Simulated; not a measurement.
## 3-layer 1T-BiSI (AA) in a perpendicular field

Wanted: the out-of-plane response of the 3-layer 1T-BiSI (AA). A positive field points along +c.

Main program and level: unnamed code; plane-wave DFT, PBE-D3(BJ), built-in PAW, in the first sound run; inputs show where later runs differ.

## Step 1: The starting structure

The cell holds 9 atoms: 3 I, 3 Bi and 3 S. Cell: a = 4.237 Å, b = 4.237 Å, c = 61.414 Å, α = 90.0°, β = 90.0°, γ = 120.0°. Regions: layer 1: 1T-BiSI, 3 atoms (1 I, 1 Bi and 1 S); layer 2: 1T-BiSI, 3 atoms (1 I, 1 Bi and 1 S); layer 3: 1T-BiSI, 3 atoms (1 I, 1 Bi and 1 S). Vacuum lies along c.

As a file:

```cif
data_structure
_symmetry_space_group_name_H-M 'P 1'
_symmetry_Int_Tables_number 1
_cell_length_a 4.2370
_cell_length_b 4.2370
_cell_length_c 61.4139
_cell_angle_alpha 90.000
_cell_angle_beta 90.000
_cell_angle_gamma 120.000
_cell_volume 954.80
loop_
_atom_site_label
_atom_site_type_symbol
_atom_site_fract_x
_atom_site_fract_y
_atom_site_fract_z
_atom_site_occupancy
I1 I 0.66667 0.33333 0.37614 1
Bi2 Bi 0.00000 0.00000 0.40625 1
S3 S 0.33333 0.66667 0.42452 1
I4 I 0.66667 0.33333 0.47581 1
Bi5 Bi 0.00000 0.00000 0.50592 1
S6 S 0.33333 0.66667 0.52419 1
I7 I 0.66667 0.33333 0.57548 1
Bi8 Bi 0.00000 0.00000 0.60559 1
S9 S 0.33333 0.66667 0.62386 1
```

## Step 2: Relaxation

The starting cell is a guess, so the in-plane lattice and the atoms are relaxed first, with the slab cut off from its images along the normal.

input.yaml reads:

```yaml
crystal:
  lattice:
    - [4.237, 0.0, 0.0]
    - [-2.1185, 3.6693496358, 0.0]
    - [0.0, 0.0, 61.4138640251]
  atoms:
    - { symbol: I, position: [0.6666666667, 0.3333333333, 0.3761365673] }
    - { symbol: Bi, position: [0.0, 0.0, 0.4062464647] }
    - { symbol: S, position: [0.3333333333, 0.6666666667, 0.4245179557] }
    - { symbol: I, position: [0.6666666667, 0.3333333333, 0.4758093058] }
    - { symbol: Bi, position: [0.0, 0.0, 0.5059192032] }
    - { symbol: S, position: [0.3333333333, 0.6666666667, 0.5241906942] }
    - { symbol: I, position: [0.6666666667, 0.3333333333, 0.5754820443] }
    - { symbol: Bi, position: [0.0, 0.0, 0.6055919416] }
    - { symbol: S, position: [0.3333333333, 0.6666666667, 0.6238634327] }
  periodic: [true, true, false]
kpoints:
  mp_grid: { grid: [12, 12, 1] }
hamiltonian:
  xc: pbe
  dispersion: d3bj
scf:
  occupations: { method: fermi_dirac, width: 0.05 }
  convergence: { dr2_threshold: 1.0e-09 }
relax:
  f_tol: 0.004
  max_steps: 90
  cell: {}
output:
  write_potential: true
  write_density: true
  volumetric_format: npy
```

Run with:

```sh
$ dft run input.yaml --threads 4 --pin off --max-ram 12288MiB --backend cpu --events-out ev --progress --plain --runs-dir out
```

Numbers of over 12 decimals in the logs are rounded to 6 here.

Log:

```text
Warning: relax.cell: scf.convergence.dr2_threshold = 1e-9 eV is looser than the 1.41567543617e-10 eV advised for a relaxation that steers and ends on the stress (1e-10 eV for each atom of the cell: 9, times the square of relax.cell.stress_2d_tol = 0.05 N/m over 25.2 Å (the atoms' height at the walk's start and 5 Å past either face), 1.983e-2 GPa, over a crystal's default 0.05). What an SCF threshold leaves in a stress goes as its square root, and in the free energy as the threshold itself, and one threshold admits the most on a small cell: [figures from the program's tests cut] Set scf.convergence.dr2_threshold to 1.41567543617e-10 eV or tighter. [rest of the remark cut]
Engine: dft, aarch64-unknown-linux-gnu
Pseudopotentials: kind: paw
Pseudopotential: I, paw, valence charge 17, recommended cutoff 420 eV (normal), I.paw
Pseudopotential: Bi, paw, valence charge 15, recommended cutoff 420 eV (normal), Bi.paw
Pseudopotential: S, paw, valence charge 6, recommended cutoff 420 eV (normal), S.paw
Functional definition: PBE
  parameter kappa = 0.804
  parameter beta = 0.066725
  exchange = pbe_x(kappa = kappa, mu = beta*pi^2/3)
  correlation = pbe_c(beta = beta)
Crystal: 9 atoms, lattice volume = 954.803 Å³
Basis set: ecut = 420 eV, 18583 PW (Γ), exchange–correlation on 60×60×864 points (8 copies of the dense FFT grid, shifted against one another)
Bands: 69, of which v1, the nominal top of the filled ones, is band 57 counted from 1 (56 counted from 0)
Symmetry: 6 space group operations
Space group: P3m1 (ITA 156), of the structure as read, at distance tolerance 9.8e-5 Å
k-points: 19 of 144 (time reversal used)
Non-local potential: I, projectors of the file, l = 0: 2, l = 1: 2, l = 2: 2, l = 3: 2
Non-local potential: Bi, projectors of the file, l = 0: 2, l = 1: 2, l = 2: 2, l = 3: 2
Non-local potential: S, projectors of the file, l = 0: 2, l = 1: 2, l = 2: 2
PAW form: soft (Blöchl's): semilocal exchange-correlation on the pseudo side does not see the compensation charge
PAW one-centre angular grid: I, 590 points (default); XC on 64 Gauss nodes
PAW one-centre angular grid: Bi, 590 points (default); XC on 64 Gauss nodes
PAW one-centre angular grid: S, 110 points (default); XC on 64 Gauss nodes
Initial density: superposition of atomic densities (neutral atoms: chi_scale 0, normalization atom), corrected by the library's trained network
Initial wavefunctions: pseudopotential atomic-orbital guess
Functional: x = pbe(κ = 0.804, μ = 0.219515), c = pbe(β = 0.066725)
SCF iter   1: F=—  HF=-62439.965462 eV  |F-HF|=—  |Δ(HF+E_count)|=         —  Δρ=1.00e-3  dr2=3.16e-1  ethr=1.77e-3  ⟨swp⟩=18.5  Hψ=8996  notcnv=0  defer=20
preconditioner: auto → Resta (q_TF=auto, 1.915 Å⁻¹)  ε∞=1.9  [insulator: Δε(μ)=1.250 eV  Ē_g=9.272 eV  σ=0.050 eV  W_gap=1.00  n_scr=138 (ndim 8)  ℏωp=8.8 eV  f_vac=0.695  D(μ)=0.00/eV (n_scr^D=0)  ε∞_Penn≈1.9  vacuum switching on, ρ_ref=6.2e-3 e/Å³]
SCF iter   2: F=—  HF=-62440.052694 eV  |F-HF|=—  |Δ(HF+E_count)|=   8.72e-2  Δρ=3.65e-3  dr2=6.62e0  ethr=2.77e-4  ⟨swp⟩=5.3  Hψ=2693  notcnv=0  defer=97  recentre
preconditioner: auto → LDOS  [metal: Δε(μ)=0.033 eV  Ē_g=9.165 eV  σ=0.050 eV  W_gap=0.16  n_scr=138 (ndim 8)  ℏωp=8.8 eV  f_vac=0.695  D(μ)=4.07/eV (n_scr^D=16)  β→1.0]
SCF iter   3: F=—  HF=-62439.950828 eV  |F-HF|=—  |Δ(HF+E_count)|=   1.02e-1  Δρ=5.89e-4  dr2=1.76e-1  ethr=2.77e-4  ⟨swp⟩=4.2  Hψ=2190  notcnv=0  defer=63
SCF iter   4: F=—  HF=-62439.937996 eV  |F-HF|=—  |Δ(HF+E_count)|=   1.28e-2  Δρ=4.88e-4  dr2=9.50e-2  ethr=1.54e-4  ⟨swp⟩=2.1  Hψ=1697  notcnv=0  defer=61
SCF iter   5: F=—  HF=-62439.932986 eV  |F-HF|=—  |Δ(HF+E_count)|=   5.01e-3  Δρ=4.88e-4  dr2=5.88e-2  ethr=8.33e-5  ⟨swp⟩=2.3  Hψ=1535  notcnv=0  defer=61
SCF iter   6: F=—  HF=-62439.927559 eV  |F-HF|=—  |Δ(HF+E_count)|=   5.43e-3  Δρ=2.30e-4  dr2=2.08e-2  ethr=5.16e-5  ⟨swp⟩=1.9  Hψ=1544  notcnv=0  defer=63
SCF iter   7: F=—  HF=-62439.924723 eV  |F-HF|=—  |Δ(HF+E_count)|=   2.84e-3  Δρ=1.51e-4  dr2=5.27e-3  ethr=1.83e-5  ⟨swp⟩=2.4  Hψ=1686  notcnv=0  defer=64
SCF iter   8: F=—  HF=-62439.924138 eV  |F-HF|=—  |Δ(HF+E_count)|=   5.85e-4  Δρ=1.95e-4  dr2=2.66e-3  ethr=4.63e-6  ⟨swp⟩=2.8  Hψ=1888  notcnv=0  defer=65
SCF iter   9: F=—  HF=-62439.923880 eV  |F-HF|=—  |Δ(HF+E_count)|=   2.58e-4  Δρ=8.70e-5  dr2=8.62e-4  ethr=2.34e-6  ⟨swp⟩=2.1  Hψ=1607  notcnv=0  defer=67
SCF iter  10: F=—  HF=-62439.923831 eV  |F-HF|=—  |Δ(HF+E_count)|=   4.93e-5  Δρ=2.69e-5  dr2=2.17e-5  ethr=7.56e-7  ⟨swp⟩=2.5  Hψ=1770  notcnv=0  defer=67
SCF iter  11: F=—  HF=-62439.923637 eV  |F-HF|=—  |Δ(HF+E_count)|=   1.94e-4  Δρ=1.88e-5  dr2=4.78e-6  ethr=1.90e-8  ⟨swp⟩=3.0  Hψ=2344  notcnv=0  defer=67
SCF iter  12: F=—  HF=-62439.923381 eV  |F-HF|=—  |Δ(HF+E_count)|=   2.56e-4  Δρ=5.14e-6  dr2=3.81e-7  ethr=4.19e-9  ⟨swp⟩=3.0  Hψ=2490  notcnv=0  defer=67
SCF iter  13: F=—  HF=-62439.923381 eV  |F-HF|=—  |Δ(HF+E_count)|=  8.88e-10  Δρ=1.81e-6  dr2=9.54e-8  ethr=3.34e-10  ⟨swp⟩=3.3  Hψ=2643  notcnv=0  defer=67
SCF iter  14: F=—  HF=-62439.923381 eV  |F-HF|=—  |Δ(HF+E_count)|=   1.74e-8  Δρ=6.08e-7  dr2=9.85e-9  ethr=8.37e-11  ⟨swp⟩=2.7  Hψ=2309  notcnv=0  defer=67
SCF iter  15: F=—  HF=-62439.923381 eV  |F-HF|=—  |Δ(HF+E_count)|=   7.25e-9  Δρ=2.65e-7  dr2=1.01e-9  ethr=1.00e-12  ⟨swp⟩=10.9  Hψ=11680  notcnv=0
SCF iter  16: F=—  HF=-62439.923381 eV  |F-HF|=—  |Δ(HF+E_count)|=   3.69e-9  Δρ=1.61e-7  dr2=1.89e-9  ethr=1.00e-12  ⟨swp⟩=10.8  Hψ=8686  notcnv=0
SCF iter  17: F=-62439.923381 eV  HF=-62439.923381 eV  |F-HF|=1.90e-9  |Δ(HF+E_count)|=  5.82e-11  Δρ=7.09e-8  dr2=6.40e-11  ethr=1.00e-12  ⟨swp⟩=8.2  Hψ=8481  notcnv=0
SCF 1 converged in 17 iterations: F = -62439.923381 eV  dr2 = 6.40e-11
  greatest PAW one-centre occupation: 0.999 electrons in one spin orbital (limit 2), on the I atom at site 3 (counted from 0), in its partial waves of l = 2
relax step   1: F+E_penalty+E_count = -62439.92338094 eV  Δ(F+E_penalty+E_count) = +0.000e0 eV  max|allowed force component| = 1.648e0 eV/Å  Δτ_max = 0.0000 Å  P = +6.788 N/m  Ω = 954.803 Å³  fix = [c, alpha, beta]  reactions: c +0.000 N/m  (17 SCF iters, accepted)
Crystal: 9 atoms, lattice volume = 964.173 Å³
Basis set: ecut = 420 eV, 18775 PW (Γ), exchange–correlation on 60×60×864 points (8 copies of the dense FFT grid, shifted against one another)
Initial density: handed on by an earlier stage of this run
Initial wavefunctions: those handed on with the density
iter 1 solved again at ethr=5.79e-4 eV; its pass at ethr=3.10e-3 eV (dr2=6.60e-1 eV) is discarded
[...]
relax step   4: F+E_penalty+E_count = -62440.90098556 eV  Δ(F+E_penalty+E_count) = -3.929e-2 eV  max|allowed force component| = 8.411e-2 eV/Å  Δτ_max = 0.1950 Å  P = -0.181 N/m  Ω = 910.796 Å³  energy of the carried Pulay correction = +1.963e-3 eV  fix = [c, alpha, beta]  reactions: c -0.000 N/m  (14 SCF iters, accepted)
[...]
relax step   5: F+E_penalty+E_count = -62440.90717823 eV  Δ(F+E_penalty+E_count) = -6.193e-3 eV  max|allowed force component| = 1.292e-2 eV/Å  Δτ_max = 0.0906 Å  P = -0.052 N/m  Ω = 910.251 Å³  energy of the carried Pulay correction = +1.987e-3 eV  fix = [c, alpha, beta]  reactions: c -0.000 N/m  (12 SCF iters, accepted)
[...]
relax step   6: F+E_penalty+E_count = -62440.90777568 eV  Δ(F+E_penalty+E_count) = -5.974e-4 eV  max|allowed force component| = 1.971e-2 eV/Å  Δτ_max = 0.0330 Å  P = -0.084 N/m  Ω = 908.361 Å³  energy of the carried Pulay correction = +2.074e-3 eV  fix = [c, alpha, beta]  reactions: c -0.000 N/m  (11 SCF iters, accepted)
[...]
relax step   7: F+E_penalty+E_count = -62440.90793190 eV  Δ(F+E_penalty+E_count) = -1.562e-4 eV  max|allowed force component| = 2.269e-3 eV/Å  Δτ_max = 0.0107 Å  P = -0.010 N/m  Ω = 907.919 Å³  energy of the carried Pulay correction = +2.094e-3 eV  fix = [c, alpha, beta]  reactions: c -0.000 N/m  (10 SCF iters, accepted)
Initial wavefunctions: pseudopotential atomic-orbital guess (no wavefunctions were taken with the density)
iter 1 solved again at ethr=3.62e-6 eV; its pass at ethr=3.10e-3 eV (dr2=4.13e-3 eV) is discarded
SCF iter   1: F=—  HF=-62440.905791 eV  |F-HF|=—  |Δ(HF+E_count)|=         —  Δρ=2.97e-5  dr2=1.56e-6  ethr=3.62e-6  ⟨swp⟩=4.5  Hψ=12836  notcnv=0
eigensolver tolerance schedule: the retry pair's looser diagonalisation over-reported the residual by 2644.80 of it (diagonalisation noise at an unbounded share of the residual, at the tolerance the schedule requests for it); recorded, not acted on — ethr = c·dr2/N_el stays at c = 1.0e-1
preconditioner: auto → Resta (q_TF=auto, 1.931 Å⁻¹)  ε∞=2.0  [insulator: Δε(μ)=1.366 eV  Ē_g=8.874 eV  σ=0.050 eV  W_gap=1.00  n_scr=126 (ndim 8)  ℏωp=9.1 eV  f_vac=0.673  D(μ)=0.00/eV (n_scr^D=0)  ε∞_Penn≈2.0  vacuum switching on, ρ_ref=5.7e-3 e/Å³]
SCF iter   2: F=—  HF=-62440.905949 eV  |F-HF|=—  |Δ(HF+E_count)|=   1.58e-4  Δρ=1.39e-5  dr2=3.40e-7  ethr=1.37e-9  ⟨swp⟩=6.2  Hψ=4850  notcnv=0
SCF iter   3: F=—  HF=-62440.905950 eV  |F-HF|=—  |Δ(HF+E_count)|=   4.71e-7  Δρ=4.55e-6  dr2=1.16e-6  ethr=2.98e-10  ⟨swp⟩=3.4  Hψ=3003  notcnv=0  recentre
SCF iter   4: F=—  HF=-62440.905950 eV  |F-HF|=—  |Δ(HF+E_count)|=   7.22e-8  Δρ=2.52e-6  dr2=2.02e-7  ethr=2.98e-10  ⟨swp⟩=2.3  Hψ=1622  notcnv=0
SCF iter   5: F=—  HF=-62440.905950 eV  |F-HF|=—  |Δ(HF+E_count)|=   1.82e-9  Δρ=8.47e-7  dr2=3.42e-9  ethr=1.77e-10  ⟨swp⟩=1.7  Hψ=1539  notcnv=0
SCF iter   6: F=—  HF=-62440.905950 eV  |F-HF|=—  |Δ(HF+E_count)|=   1.83e-9  Δρ=3.74e-7  dr2=9.81e-9  ethr=1.00e-12  ⟨swp⟩=20.0  Hψ=11725  notcnv=0
SCF iter   7: F=-62440.905950 eV  HF=-62440.905950 eV  |F-HF|=3.06e-10  |Δ(HF+E_count)|=   1.03e-9  Δρ=1.15e-7  dr2=3.91e-10  ethr=1.00e-12  ⟨swp⟩=8.3  Hψ=8195  notcnv=0
SCF 8 converged in 7 iterations: F = -62440.905950 eV  dr2 = 3.91e-10
relax step   8: F+E_penalty+E_count = -62440.90594952 eV  Δ(F+E_penalty+E_count) = +1.982e-3 eV  max|allowed force component| = 2.225e-3 eV/Å  Δτ_max = 0.0000 Å  P = -0.013 N/m  Ω = 907.919 Å³  fix = [c, alpha, beta]  reactions: c -0.000 N/m  stress off target by 1.30e-2 N/m on what of the cell is left free  SCF on the basis re-selected at this cell (its energy is not comparable with the rows above)  (7 SCF iters)
basis re-selected at this cell: Δ(F+E_penalty+E_count) = +1.982e-3 eV, ΔP = -0.003 N/m vs the last step (what re-selecting the basis moved, of the pressure what is left beyond the Pulay correction that the steps carried, after the strain that the cell walked since its last selection, with what the two solves' SCF thresholds leave and, on support functions, any second-order correction that the steps lacked; it is no m [...]
WARN: The output density's exchange-correlation potential varies sharply where the density is thin. Do not read a vacuum level from v_tot or v_xc, or from such a field of the output density. On a cell that repeats whose density bears no net charge and no dipole along the vacuum's axis use v_es (v_loc + v_h of the components); under efield.dipole_correction with no amplitude use v_es + v_field, which holds any externa [...]
SCF converged after 7 iterations
Free energy (F): -62440.905950 eV
Harris-Foulkes:  -62440.905950 eV  (|F-HF|=3.06e-10)
Internal energy: -62440.905949 eV  (E = F + TS)
E sigma→0 (E₀):  -62440.905949 eV
Entropy (-TS):   -0.000000 eV (-0.000 meV/atom)
Fermi energy:    -5.223084 eV
--- Per-component energies (eV) ---
  E_band       = -2964.310185
  E_kinetic    = 1785.944498
  E_local      = -727584.016606  (includes V_loc(G=0)·N_el)
  E_nonlocal   = 1499.394507
  E_hartree    = 362266.942811
  E_xc         = -1130.250689
  E_vxc        = -1080.886662  (∫ρ·V_xc dr)
  E_paw        = -48235.603832  (= ΣΔE_a)
  E_vpaw       = -2118.621436  (= ΣTr[D̂ρ^β])
  E_aug_tail   = -0.001321  (compensation charges beyond the density's cutoff)
  E_ewald      = 348959.518282
  E_disp       = -2.833600  (pairwise vdW)
  E_smearing   = -0.000000  (= −TS)
  E_closure    = 0.000000  (closes the sum)
  Σ components = -62440.905950   (vs F -62440.905950, Δ=0.00e0)
--- Forces (eV/Å), atoms counted from 1 ---
  atom   1  I      0.00000000     0.00000000     0.00083763
  atom   2  Bi     0.00000000     0.00000000    -0.00040782
  atom   3  S      0.00000000    -0.00000000    -0.00128408
  atom   4  I      0.00000000     0.00000000     0.00214700
  atom   5  Bi    -0.00000000     0.00000000    -0.00159236
  atom   6  S      0.00000000    -0.00000000    -0.00054489
  atom   7  I      0.00000000     0.00000000     0.00222506
  atom   8  Bi     0.00000000     0.00000000    -0.00040807
  atom   9  S      0.00000000    -0.00000000    -0.00097477
  max |Σ_I F_I| component: 2.31e-6 eV/Å
--- 2D stress c σ (N/m, compression-positive) ---
       -0.013005      -0.000000       0.000000
       -0.000000      -0.013005       0.000000
        0.000000       0.000000      -0.000000
  P = ½ c Tr σ = -0.0130 N/m
--- Band table (eV; the first three rows and the last of 19) ---
  k-point 0: bands = [... 53 lower, -6.5312, -6.2986, -6.2580, -6.2580, -4.6181, -4.1916, -3.8433, -3.7477, ... 8 higher]
  k-point 1: bands = [... 53 lower, -6.5004, -6.2775, -6.2563, -6.1207, -4.4412, -4.1075, -3.7717, -3.6663, ... 8 higher]
  k-point 2: bands = [... 53 lower, -6.5768, -6.3429, -6.2559, -5.9957, -4.3301, -3.9623, -3.6246, -3.3721, ... 8 higher]
  k-point 18: bands = [... 53 lower, -7.0346, -6.9771, -6.6888, -6.2515, -3.1656, -3.0781, -2.6509, -2.6003, ... 8 higher]
  the weakly bound empty levels are not read free of the cell's end (no_gap_told)
--- Relaxed structure (7 steps of the walk, 7 accepted, 1 SCFs on fresh bases) ---
  F+E_penalty+E_count = -62440.90594952 eV   max|allowed force component| = 2.225e-3 eV/Å   (the final SCF, on the basis selected at the relaxed cell)
  cell:  # Å, volume = 907.9190 Å³
    - [4.131664, 0, 0]
    - [-2.065832, 3.578126, 0]
    - [0, 0, 61.4138640251]
  atoms:
    - { symbol: I, position: [0.666667, 0.333333, 0.364932] }
    - { symbol: Bi, position: [0, 0, 0.400544] }
    - { symbol: S, position: [0.333333, 0.666667, 0.422612] }
    - { symbol: I, position: [0.666667, 0.333333, 0.470937] }
    - { symbol: Bi, position: [0, 0, 0.506470] }
    - { symbol: S, position: [0.333333, 0.666667, 0.528513] }
    - { symbol: I, position: [0.666667, 0.333333, 0.576835] }
    - { symbol: Bi, position: [0, 0, 0.612411] }
    - { symbol: S, position: [0.333333, 0.666667, 0.634503] }
```

It took 7 min on 4 threads of Arm Neoverse V1, shared host; peak memory 2.3 GiB; 28 min of CPU time.

Relaxation path:

```
step  energy less that of the first step (eV)  largest force component (eV/Å)  volume (Å³)
   1                                   0.0000                          1.6480       954.80
   2                                  -0.8227                          0.2892       964.17
   3                                  -0.9383                          0.1226       934.15
   4                                  -0.9776                          0.0841       910.80
   5                                  -0.9838                          0.0129       910.25
   6                                  -0.9844                          0.0197       908.36
   7                                  -0.9846                          0.0023       907.92
  8*                                  -0.9826                          0.0022       907.92
```

Relaxation steps marked * repeat the geometry before them on a plane-wave basis chosen anew for their cell, so energy and pressure can jump there.

Forces are held to the 6 operations that the run works with; a distortion that breaks them can't arise in this run.

```
cell as run  before  after  change
      a (Å)   4.237  4.132  -2.5 %
      b (Å)   4.237  4.132  -2.5 %
```

The atoms that moved most (Å, along periodic axes as changes of fractional coordinates times the final cell, across vacuum about the mean position):

```
atom     dx     dy      dz  length
  I1  0.000  0.000  -0.688   0.688
  S9  0.000  0.000   0.653   0.653
 Bi8  0.000  0.000   0.419   0.419
 Bi2  0.000  0.000  -0.350   0.350
  I4  0.000  0.000  -0.299   0.299
  S6  0.000  0.000   0.265   0.265
  S3  0.000  0.000  -0.117   0.117
  I7  0.000  0.000   0.083   0.083
```

The lattice constant a goes from 4.237 to 4.132 Å.

(Part 1 of 4 ends here.)

[Logs are printed without paths, hosts, clocks, repeated set-up lines and the standing remarks that a program may print on its own settings, such as how far it seeks lower states.]

[Hosts, paths, dates, database ids (printed as entryN), source tags and the programs' standing remarks are cut or masked in the printed files.]

[Maps of the electrostatic potential energy from the program leave out the sawtooth potential of an applied field or a dipole correction, so their vacuum need not be flat; planar profiles and work functions include it.]
